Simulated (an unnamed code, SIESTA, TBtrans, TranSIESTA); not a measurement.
# 3 layers of BaO(001) between Ca(100) leads (relaxed at zero bias, lead layers held): electron transport, part 3 of 6

Which level of theory is enough for the transmission of 3 layers of BaO(001) between Ca(100) leads (relaxed at zero bias, lead layers held)? The current runs along the third cell vector; the first and last atoms are layers of the leads.

SIESTA 5.4.2, the unnamed code, TranSIESTA 5.4.2 and TBtrans 5.4.2; PBE, numerical atomic orbitals (DZP), PseudoDojo norm-conserving files converted to PSML; other levels are named step by step (the session's first sound run).

So far, transmission at the Fermi level: step 3 (the same cell by plane waves) 0.0726.

## 5. The junction at zero bias, case PBE, DZP

This step: PBE, numerical atomic orbitals (DZP), PseudoDojo norm-conserving files converted to PSML; open system by non-equilibrium Green functions (TranSIESTA 5.4.2).

System of this step: 3 layers of BaO(001) between Ca(100) leads as built, then relaxed. The cell holds 19 atoms: 13 Ca, 3 O and 3 Ba. Its edges and angles: a = 3.903 Å, b = 3.903 Å, c = 43.520 Å, α = 90.0°, β = 90.0°, γ = 90.0°. Regions: left electrode layer, 4 atoms (4 Ca); scattering region, 11 atoms (5 Ca, 3 O and 3 Ba); right electrode layer, 4 atoms (4 Ca). The structure's axis is c.

Now the junction itself. A periodic cycle gives a start, then the density is found from Green functions with open boundaries, summed on a complex contour that starts below the deepest valence shell.

Input file DEV.fdf:

```
SystemLabel DEV
NumberOfAtoms 19
NumberOfSpecies 3
%block ChemicalSpeciesLabel
  1 20 Ca
  2 8 O
  3 56 Ba
%endblock ChemicalSpeciesLabel
LatticeConstant 1.0 Ang
%block LatticeVectors
  3.903229 0.000000 0.000000
  0.000000 3.903229 0.000000
  0.000000 0.000000 43.520000
%endblock LatticeVectors
AtomicCoordinatesFormat Ang
%block AtomicCoordinatesAndAtomicSpecies
  0.000000 0.000000 1.380000 1
  1.951615 1.951615 4.140000 1
  0.000000 0.000000 6.900000 1
  1.951615 1.951615 9.660000 1
  0.000000 0.000000 12.294700 1
  1.951615 1.951615 14.857357 1
  1.951615 1.951615 17.544282 2
  0.000001 0.000001 17.529028 3
  0.000001 0.000001 20.381144 2
  1.951615 1.951615 20.379304 3
  1.951615 1.951615 23.216707 2
  0.000001 0.000001 23.229315 3
  1.951615 1.951615 25.904174 1
  0.000000 0.000000 28.491319 1
  1.951615 1.951615 31.163387 1
  0.000000 0.000000 33.860000 1
  1.951615 1.951615 36.620000 1
  0.000000 0.000000 39.380000 1
  1.951615 1.951615 42.140000 1
%endblock AtomicCoordinatesAndAtomicSpecies
XC.Functional GGA
XC.Authors PBE
PAO.BasisSize DZP
PAO.EnergyShift 0.01 Ry
PAO.SplitNorm 0.15
Mesh.Cutoff 300 Ry
ElectronicTemperature 300 K
Spin non-polarized
MaxSCFIterations 200
SCF.MustConverge true
SCF.DM.Tolerance 0.002
SCF.H.Tolerance 0.03 eV
TS.SCF.DM.Tolerance 0.0001
TS.SCF.H.Tolerance 2.205e-04 Ry
SCF.Mixer.Method Pulay
SCF.Mixer.Weight 0.05
SCF.Mixer.History 10
WriteMullikenPop 1
%block kgrid.MonkhorstPack
  8 0 0 0.0
  0 8 0 0.0
  0 0 2 0.0
%endblock kgrid.MonkhorstPack
%block TS.Elecs
  Left
  Right
%endblock TS.Elecs
%block TS.Elec.Left
  HS ELEC.TSHS
  DM-init bulk
  chemical-potential Left
  semi-inf-direction -A3
  electrode-position 1
  bulk true
  Eta 0.0001 eV
  Out-of-core true
  tbt.Out-of-core false
%endblock TS.Elec.Left
%block TS.Elec.Right
  HS ELEC.TSHS
  DM-init bulk
  chemical-potential Right
  semi-inf-direction +A3
  electrode-position end -1
  bulk true
  Eta 0.0001 eV
  Out-of-core true
  tbt.Out-of-core false
%endblock TS.Elec.Right
%block TS.ChemPots
  Left
  Right
%endblock TS.ChemPots
%block TS.ChemPot.Left
  mu V/2
  contour.eq
    begin
      C-Left
      T-Left
    end
%endblock TS.ChemPot.Left
%block TS.Contour.C-Left
  part circle
  from -70.0 eV + V/2 to -10 kT + V/2
  points 40
  method g-legendre
%endblock TS.Contour.C-Left
%block TS.Contour.T-Left
  part tail
  from prev to inf
  points 10
  method g-fermi
%endblock TS.Contour.T-Left
%block TS.ChemPot.Right
  mu -V/2
  contour.eq
    begin
      C-Right
      T-Right
    end
%endblock TS.ChemPot.Right
%block TS.Contour.C-Right
  part circle
  from -70.0 eV - V/2 to -10 kT - V/2
  points 40
  method g-legendre
%endblock TS.Contour.C-Right
%block TS.Contour.T-Right
  part tail
  from prev to inf
  points 10
  method g-fermi
%endblock TS.Contour.T-Right
TS.Elecs.Neglect.Principal true
TS.Contours.Eq.Pole 2.5 eV
%block TS.Contours.nEq
  neq
%endblock TS.Contours.nEq
%block TS.Contour.nEq.neq
  part line
  from -|V|/2 - 5 kT to |V|/2 + 5 kT
  delta 0.02 eV
  method mid-rule
%endblock TS.Contour.nEq.neq
Diag.ParallelOverK true
SaveElectrostaticPotential true
DM.UseSaveDM true
SolutionMethod transiesta
TS.Voltage 0 eV
TS.SCF.dQ.Converge false
TS.Contours.nEq.Eta 0.005 eV
```

Command:

```bash
$ OMP_NUM_THREADS=1 mpirun -n 4 siesta DEV.fdf > dzp.scf0.out
```

What it wrote:

```text
[set-up: chosen lines alone; mixer, timer, moment and ruler lines and repeats of a warning are left out throughout]
                           *  WELCOME TO SIESTA  *
reinit: Reading from file DEV.fdf
reinit: System Label: DEV
Semicore shell(s) with  8 electrons included in the valence for Ca
Semicore shell(s) with  8 electrons included in the valence for Ba
# WARNING: This information might be incomplete!
siesta: System type = bulk
initatomlists: Number of atoms, orbitals, and projectors:     19   183   327
redata: Spin configuration                          = none
redata: Mesh Cutoff                                 =   300.0000 Ry
redata: Max. number of SCF Iter                     =      200
Total number of electrons:   178.000000
siesta: k-grid: Number of k-points = 77
Electrode: Left has very few k-points in the semi-infinite direction, at least 20 is recommended.
ts: Voltage                                         =    0.0000 Volts
ts: Electronic temperature                          =  300.000000 K
ts: Solution method                                 =    BTD
ts:           >> Electrodes <<
ts: >> Left
ts:   Semi-infinite direction for electrode         = negative wrt. E3
ts:   Chemical shift                                =    0.000000 eV
ts:   Electronic temperature                        =  300.000000 K
ts:   Bulk H, S in electrode region                 =    T
ts: >> Right
ts:   Semi-infinite direction for electrode         = positive wrt. E3
ts:   Chemical shift                                =    0.000000 eV
ts:   Electronic temperature                        =  300.000000 K
ts:   Bulk H, S in electrode region                 =    T
ts:            >> Residual contour <<
ts:    Number of poles                              =   16
ts:          >> Equilibrium contour <<
 Left principal cell is perfect!
 Right principal cell is perfect!
Attempting to read DM, EDM from TSDE file... Failed...
Attempting to read DM from file... Failed...
transiesta: Initialization run using siesta
InitMesh: MESH = 48 x 48 x 480 = 1105920
InitMesh: Mesh cutoff (required, used) =   300.000   336.207 Ry
[...]
iscf     Eharris(eV)        E_KS(eV)     FreeEng(eV)     dDmax    Ef(eV) dHmax(eV)
   scf:    1   -17204.272176   -17296.816912   -17296.836571  1.155783 -3.079809 48.920778
   scf:    2   -17142.352120   -17259.049508   -17259.069380  0.760782 -2.549548 92.476952
   scf:    3   -17287.863625   -17305.855084   -17305.875328  0.678165 -3.159192 31.756834
   scf:    4   -17312.985029   -17310.058414   -17310.077980  0.197907 -3.108940 25.906183
   scf:    5   -17311.418288   -17312.064750   -17312.083704  0.116767 -3.107986 21.617424
   scf:    6   -17318.512814   -17317.149270   -17317.167411  0.346118 -3.070333  7.387697
   scf:    7   -17317.852178   -17317.573242   -17317.590951  0.100611 -3.140906  5.626371
   scf:    8   -17317.845496   -17317.774211   -17317.792174  0.095031 -3.178439  1.653740
   scf:    9   -17317.855805   -17317.839495   -17317.857469  0.040145 -3.202530  1.960409
   scf:   10   -17317.909851   -17317.894214   -17317.912105  0.049468 -3.204529  1.412193
   scf:   11   -17317.889067   -17317.904942   -17317.923091  0.043626 -3.269387  1.969999
   scf:   12   -17317.932151   -17317.942754   -17317.960998  0.041413 -3.277342  1.027793
   scf:   13   -17317.948219   -17317.947100   -17317.965307  0.005793 -3.274795  0.218952
   scf:   14   -17317.950757   -17317.949818   -17317.967906  0.009477 -3.274318  0.165898
   scf:   15   -17317.950131   -17317.950034   -17317.968116  0.001556 -3.275338  0.027158
SCF Convergence by DM+H criterion
max |DM_out - DM_in|         :     0.0015560527
max |H_out - H_in|      (eV) :     0.0271580875
SCF cycle converged after 15 iterations
[...]
*  WELCOME TO TRANSIESTA  *
[...]
transiesta: Initializing bulk DM in electrodes.
[...]
transiesta: Charge distribution, target =    178.00000
Total charge                  [Q]  :    177.95201
Device                        [D]  :     97.85053
Left                          [E1] :    39.70857
Left                 / device [C1] :     0.15717
Right                         [E2] :    39.70857
Right                / device [C2] :     0.23573
Other                         [O]  :      0.29143
Excess charge                [dQ]  : -4.79932E-02
ts-q:         D        E1        C1        E2        C2         dQ
ts-q:    97.981    39.709     0.552    39.709     0.494  0.735E+00
[...]
iscf     Eharris(eV)        E_KS(eV)     FreeEng(eV)     dDmax    Ef(eV) dHmax(eV)
ts-scf:    1   -20865.607138   -20866.827416   -20866.827416  0.164310 -3.275338 12.795958
ts-q:    97.583    39.709    -1.350    39.709     0.124 -0.193E+01
ts-scf:    2   -20658.594066   -20807.939339   -20807.939339  0.557134 -3.275338 65.612435
ts-q:    97.676    39.709     0.410    39.709    -0.278 -0.484E+00
ts-scf:    3   -20821.802177   -20849.951291   -20849.951291  0.468380 -3.275338 28.658568
ts-q:    97.828    39.709     0.418    39.709     0.353  0.307E+00
ts-scf:    4   -20870.004336   -20865.123122   -20865.123122  0.193304 -3.275338  6.236854
ts-q:    97.756    39.709     0.391    39.709     0.342  0.197E+00
ts-scf:    5   -20864.180038   -20864.612770   -20864.612770  0.045516 -3.275338  4.381818
ts-q:    97.706    39.709     0.277    39.709     0.274 -0.343E-01
ts-scf:    6   -20860.843260   -20862.875430   -20862.875430  0.053920 -3.275338  0.909754
ts-q:    97.740    39.709     0.356    39.709     0.335  0.139E+00
ts-scf:    7   -20865.536758   -20864.332021   -20864.332021  0.035240 -3.275338  2.400214
ts-q:    97.685    39.709     0.140    39.709     0.210 -0.256E+00
ts-scf:    8   -20855.910421   -20860.752613   -20860.752613  0.062126 -3.275338  5.761430
ts-q:    97.688    39.709     0.223    39.709     0.245 -0.136E+00
ts-scf:    9   -20863.553648   -20862.163084   -20862.163084  0.020469 -3.275338  2.740053
ts-q:    97.680    39.709     0.248    39.709     0.322 -0.416E-01
ts-scf:   10   -20864.138925   -20863.184211   -20863.184211  0.019579 -3.275338  3.278129
ts-q:    97.686    39.709     0.267    39.709     0.324 -0.147E-01
ts-scf:   11   -20863.728925   -20863.458514   -20863.458514  0.005512 -3.275338  2.383737
ts-q:    97.702    39.709     0.337    39.709     0.284  0.315E-01
ts-scf:   12   -20864.000583   -20863.861641   -20863.861641  0.025424 -3.275338  1.996731
ts-q:    97.699    39.709     0.329    39.709     0.291  0.273E-01
ts-scf:   13   -20863.857769   -20863.862326   -20863.862326  0.004501 -3.275338  1.387563
ts-q:    97.696    39.709     0.307    39.709     0.311  0.233E-01
ts-scf:   14   -20863.804164   -20863.850864   -20863.850864  0.007478 -3.275338  0.284420
ts-q:    97.698    39.709     0.315    39.709     0.307  0.285E-01
ts-scf:   15   -20863.925429   -20863.890055   -20863.890055  0.003250 -3.275338  0.411381
ts-q:    97.696    39.709     0.306    39.709     0.304  0.147E-01
ts-scf:   16   -20863.643935   -20863.767642   -20863.767642  0.002648 -3.275338  0.033535
ts-q:    97.696    39.709     0.306    39.709     0.305  0.153E-01
ts-scf:   17   -20863.777877   -20863.772776   -20863.772776  0.000184 -3.275338  0.004739
ts-q:    97.696    39.709     0.306    39.709     0.305  0.155E-01
ts-scf:   18   -20863.772039   -20863.772409   -20863.772409  0.000098 -3.275338  0.001034
SCF Convergence by DM+H criterion
max |DM_out - DM_in|         :     0.0000982359
max |H_out - H_in|      (eV) :     0.0010341303
     Q(TS) - Q(dev)          :     0.0154828204
SCF cycle converged after 18 iterations
[...]
siesta: E_KS(eV) =           -17318.1351
[...]
Max    1.087351    constrained
[...]
Max    1.041406    constrained
[...]
transiesta: Charge distribution, target =    178.00000
Total charge                  [Q]  :    178.01548
Device                        [D]  :     97.69628
Left                          [E1] :    39.70857
Left                 / device [C1] :     0.30585
Right                         [E2] :    39.70857
Right                / device [C2] :     0.30478
Other                         [O]  :      0.29143
Excess charge                [dQ]  :  1.54828E-02
[...]
siesta: Final energy (eV):
siesta:  Band Struct. =   -4280.159752
siesta:       Kinetic =    6036.615021
siesta:       Hartree =    8664.734785
siesta:         Edftu =       0.000000
siesta:       Eso     =       0.000000
siesta:    Ext. field =       0.000000
siesta:         Exch. =   -3213.658988
siesta:         Corr. =    -242.429411
siesta:     Bulk bias =       0.000000
siesta:   Exch.-corr. =   -3456.088399
siesta:  Ion-electron =  -24416.848934
siesta:       Ion-ion =   -4146.547566
siesta:       Ekinion =       0.000000
siesta: D3 dispersion =       0.000000
siesta:         Total =  -17318.135094
ts:         E-dN  =       0.000000
ts:     Band Stru =   -2117.769596
ts:       Kinetic =    3215.752611
ts:      Ion-elec =  -25141.623840
ts:         Total =  -20863.772409
siesta:         Fermi =      -3.275338
siesta: Atomic forces (eV/Ang):
siesta:      1    0.000001    0.000001    0.002092
siesta:      2   -0.000001   -0.000001    0.003949
siesta:      3    0.000001    0.000001   -0.183047
siesta:      4   -0.000001   -0.000001    1.087351
siesta:      5    0.000000    0.000002   -1.041406
siesta:      6    0.000000    0.000000   -0.027394
siesta:      7    0.000001    0.000002    0.020260
siesta:      8   -0.000001   -0.000003   -0.005891
siesta:      9   -0.000001   -0.000001   -0.000095
siesta:     10    0.000002    0.000003    0.004533
siesta:     11    0.000002    0.000002   -0.020477
siesta:     12   -0.000001   -0.000003    0.003695
siesta:     13    0.000000   -0.000000    0.039883
siesta:     14    0.000001    0.000002    0.023176
siesta:     15   -0.000001   -0.000001    0.626171
siesta:     16    0.000001    0.000001   -0.644949
siesta:     17   -0.000001   -0.000001    0.113793
siesta:     18    0.000001    0.000001   -0.001569
siesta:     19   -0.000001   -0.000001   -0.000215
siesta: ----------------------------------------
siesta:    Tot    0.000002    0.000002   -0.000140
[...]
WARNING: BASIS_ENTHALPY and BASIS_HARRIS_ENTHALPY files are deprecated. They will be removed in future releases.
[...]
Mulliken Atomic Populations:
Atom #   charge [q] valence [e]  Species
     1    -0.000000   10.000000  Ca
     2    -0.000000   10.000000  Ca
     3     0.003176    9.996824  Ca
     4    -0.010388   10.010388  Ca
     5     0.128787    9.871213  Ca
     6    -0.304264   10.304264  Ca
     7    -0.930088    6.930088  O
     8     1.103728    8.896272  Ba
     9    -1.016554    7.016554  O
    10     1.016341    8.983659  Ba
    11    -0.929243    6.929243  O
    12     1.105613    8.894387  Ba
    13    -0.285957   10.285957  Ca
    14     0.077907    9.922093  Ca
    15     0.032133    9.967867  Ca
    16    -0.008657   10.008657  Ca
    17     0.001982    9.998018  Ca
    18    -0.000000   10.000000  Ca
    19     0.000000   10.000000  Ca
--------------------
 Total    -0.015483
[...]
Job completed
Job completed
```

Numbers from this step:

```
orbitals                         : 183
excess charge of the open region : 0.0155 e
```

The open region is not held to a fixed charge; it ends 0.015 electron over neutrality, which is small.

(Continued in part 4 of 6.)

[Logs are printed without paths, hosts, clocks, repeated set-up lines and the standing remarks that a program may print on its own settings, such as how far it seeks lower states.]

[Hosts, paths, dates, database ids (printed as entryN), source tags and the programs' standing remarks are cut or masked in the printed files.]

[The hand estimate by Mott's formula is printed only where it lies within 25 % of the full integral.]
